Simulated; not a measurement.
System: armchair BP nanoribbon (N = 4, H edges).

The structure is that after relaxation.

The cell holds 12 atoms: 4 B, 4 P and 4 H. Cell: a = 14.223 Å, b = 7.000 Å, c = 5.491 Å, α = 90.0°, β = 90.0°, γ = 90.0°. Vacuum lies along a and b. The structure's axis is c.

```xyz
12
Lattice="14.2230 0.0000 0.0000 0.0000 7.0000 0.0000 0.0000 0.0000 5.4910" Properties=species:S:1:pos:R:3
B     4.6689    3.5000   -0.0037
B     7.9065    3.5000    0.0124
P     4.7467    3.5000    1.7969
P     7.9285    3.5000    1.8579
H    10.5912    3.5000    2.1499
H     3.5471    3.5000    2.5364
B     6.3161    3.5000    2.7579
B     9.5537    3.5000    2.7418
P     6.2941    3.5000    4.6034
P     9.4760    3.5000    4.5424
H     3.6314    3.5000    4.8954
H    10.6755    3.5000    5.2820
```

Computed with an electronic-structure code: DFT PBE, plane waves, PAW; relaxation at a fixed period. Settings: stretch 0.98, cutoff 420 eV, 1×1×11 k-mesh, smearing width 0.05 eV, PAW set soft 2. Values taken over the cell's volume include its vacuum.

Q: Give the electronic bands at this level of theory.

The 36 valence electrons fill 18 bands exactly, which allows a gap. The path shows a direct gap of 1.77 eV (valence top at Γ, conduction bottom at Γ).

The electronic bands at the labelled points (eV, zero at the Fermi level):

| point | band 15 | band 16 | band 17 | band 18 | band 19 | band 20 | band 21 | band 22 |
| --- | --- | --- | --- | --- | --- | --- | --- | --- |
| Γ | -2.82 | -2.74 | -0.92 | -0.91 | 0.87 | 1.07 | 2.93 | 3.09 |
| halfway | -3.20 | -2.54 | -1.89 | -1.25 | 1.20 | 2.03 | 2.85 | 3.09 |
| Z | -3.10 | -3.10 | -1.94 | -1.94 | 1.80 | 1.80 | 2.99 | 2.99 |

Cost of the run (relaxation of atoms and bands, PBE, BPH, 12 atoms, k-mesh 1×1×11, cutoff 420 eV): 33 s of wall time on 4 threads of Arm Neoverse V1, shared host.

[Logs are printed without paths, hosts, clocks, repeated set-up lines and the standing remarks that a program may print on its own settings, such as how far it seeks lower states.]

[Hosts, paths, dates, database ids (printed as entryN), source tags and the programs' standing remarks are cut or masked in the printed files.]
